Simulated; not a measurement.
Entries from a set of simulations; values are calculated unless marked as measured.

```cif
data_al3gaas4
_symmetry_space_group_name_H-M 'P-4m2'
_symmetry_Int_Tables_number 115
_cell_length_a 4.0114
_cell_length_b 4.0114
_cell_length_c 11.3351
_cell_angle_alpha 90.000
_cell_angle_beta 90.000
_cell_angle_gamma 90.000
_cell_volume 182.40
loop_
_atom_site_label
_atom_site_type_symbol
_atom_site_symmetry_multiplicity
_atom_site_Wyckoff_symbol
_atom_site_fract_x
_atom_site_fract_y
_atom_site_fract_z
_atom_site_occupancy
Al1 Al 2 e 0.00000 0.00000 0.74964 1
Al2 Al 1 b 0.50000 0.50000 0.00000 1
As1 As 2 g 0.50000 0.00000 0.87479 1
As2 As 2 g 0.50000 0.00000 0.37512 1
Ga1 Ga 1 c 0.50000 0.50000 0.50000 1
_calc_subject 'Lattice dynamics of (AlAs)3(GaAs)1 [001] superlattice, started as zinc blende'
_calc_method 'DFT PBEsol, scalar-relativistic, plane waves, PAW'
_calc_program 'unnamed code'
_calc_settings_of_one_run 'cutoff 420 eV, 8×8×2 k-mesh, fixed occupations'
_calc_cost '1 run, 45 min in all on 4 threads of Arm Neoverse N1, shared host (the runs of this entry)'
_calc_notes 'The structure was built from a prototype and need not be the compound’s stable phase. The program’s warnings: field response mesh resolution. With the field response the log warns that the k mesh is coarse for the force constants too, so the frequencies may not be converged. The starting cell was built on a prototype and not taken from a measurement, so the phase need not exist. With the macroscopic field of the longitudinal modes the top of the zone-centre spectrum lies at 387 cm⁻¹, against 385 cm⁻¹ without it. Averaged over orientations, the strongest Raman line at 532 nm and 300 K is at 352 cm⁻¹, among the modes without the field; their longitudinal partners can be Raman active too. The tensors are the static, non-resonant ones, while 532 nm light (2.33 eV) lies above the computed gap. These are harmonic frequencies at zero temperature: anharmonic shifts, linewidths and thermal expansion are left out.'
_calc_space_group_within_0p01_a 'P-4m2'
_calc_volume_per_atom '22.8 Å³'
_calc_gap_on_the_k_mesh '1.34 eV'
_calc_highest_optical_mode_at_the_zone_centre_no_lo_to_term '385 cm⁻¹'
_calc_top_of_the_zone_centre_spectrum_with_the_field '387 cm⁻¹'
_calc_lowest_optical_zone_centre_mode '71.3 cm⁻¹'
_calc_mean_high_frequency_dielectric_constant '10.4'
_calc_mean_static_dielectric_constant '12.4'
_calc_largest_born_charge_third_of_the_trace '-2.22 e'
_calc_imaginary_modes_at_gamma_the_only_wavevector_solved 'none'
```

[Logs are printed without paths, hosts, clocks, repeated set-up lines and the standing remarks that a program may print on its own settings, such as how far it seeks lower states.]

[Hosts, paths, dates, database ids (printed as entryN), source tags and the programs' standing remarks are cut or masked in the printed files.]
